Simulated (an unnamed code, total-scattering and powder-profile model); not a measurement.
# A powder scan of RbRu2N2

Simulated profile: kinematic lines, pseudo-Voigt shape with a Gaussian part from the instrument and a Lorentzian part 0.9λ/(D cos θ) + 4ε tan θ from the sample; no absorption or asymmetry.

Set-up: X-rays of λ = 0.4592 Å; 2° to 25° in steps of 0.005°; instrument width H² = U tan²θ + V tan θ + W with U = 0.00129, V = -4.9e-05, W = 0.000246 deg²; strongest peak 100000 counts, Poisson noise, background 5 % of it at low angle. The phase is pure RbRu2N2. A made-up structure: cell and coordinates come from a PBE relaxation of a made-up starting structure. Peaks picked from the smoothed scan:

```
2θ (°)  height  FWHM (°)
 4.274   100.0     0.022
 7.450    23.1     0.026
 8.554    56.7     0.028
 9.600    25.7     0.029
10.100     7.1     0.030
10.971    96.4     0.031
12.869     4.0     0.051
13.250    10.7     0.035
14.301    23.9     0.037
14.933     7.3     0.038
16.143     3.8     0.035
16.367    28.0     0.041
16.687    21.6     0.041
17.157     4.7     0.035
17.253     5.5     0.042
19.275     2.6     0.057
19.946     2.2     0.047
20.278     5.7     0.048
20.621     1.3     0.035
20.734     1.9     0.044
22.043     6.9     0.056
22.403     5.9     0.051
22.699     0.8     0.050
23.111    10.1     0.055
23.796     4.8     0.054
24.086     0.8     0.058
24.301     1.6     0.054
```

Picked widths are read at half the prominence, so those of peaks with close neighbours or at the end of the range are artefacts.

**Task.** Index the well-separated peaks and refine the cell.

On tetragonal axes (1/d² = (h² + k²)/a² + l²/c²) the peaks free of neighbours at other d are 4.274° = 002, 7.450° = 101, 8.554° = 004, 9.600° = 103, 10.100° = 110, 10.971° = 112, 13.250° = 114, 14.301° = 200, 14.933° = 202, 16.143° = 211, 16.367° = 116, 17.157° = 008, 17.253° = 213, 19.946° = 118, 20.278° = 220, 20.621° = 109, 20.734° = 222, 23.111° = 312. Least squares on the picked positions gives a = 3.6890 Å, c = 12.3146 Å, r.m.s. 0.0005° in 2θ. The other picked peaks are weak, overlap or lie at the end of the range, and are left out of the fit.

The simulation used a = 3.6890 Å, c = 12.3149 Å in I4/mmm, with microstrain 0.001; 36 lines above 0.2 % of the strongest lie in the range and 27 maxima were picked. The fitted edges miss the true ones by up to 0.0004 Å.

All indices obey h+k+l=2n, so the lattice is body-centred (I). The space group sets no further condition on zones or rows. Absences alone leave I4, I-4, I4/m, I422, I4mm, I-4m2, I-42m and I4/mmm; intensities must choose among them.

Cost of the run (unnamed code, cell relaxation, PBE, RbRu2N2, 5 atoms, k-mesh 9×9×9, cutoff 420 eV): 24 s of wall time on 4 threads of Arm Neoverse V1, shared host.

[Logs are printed without paths, hosts, clocks, repeated set-up lines and the standing remarks that a program may print on its own settings, such as how far it seeks lower states.]

[A formula made up here can match a known compound.]
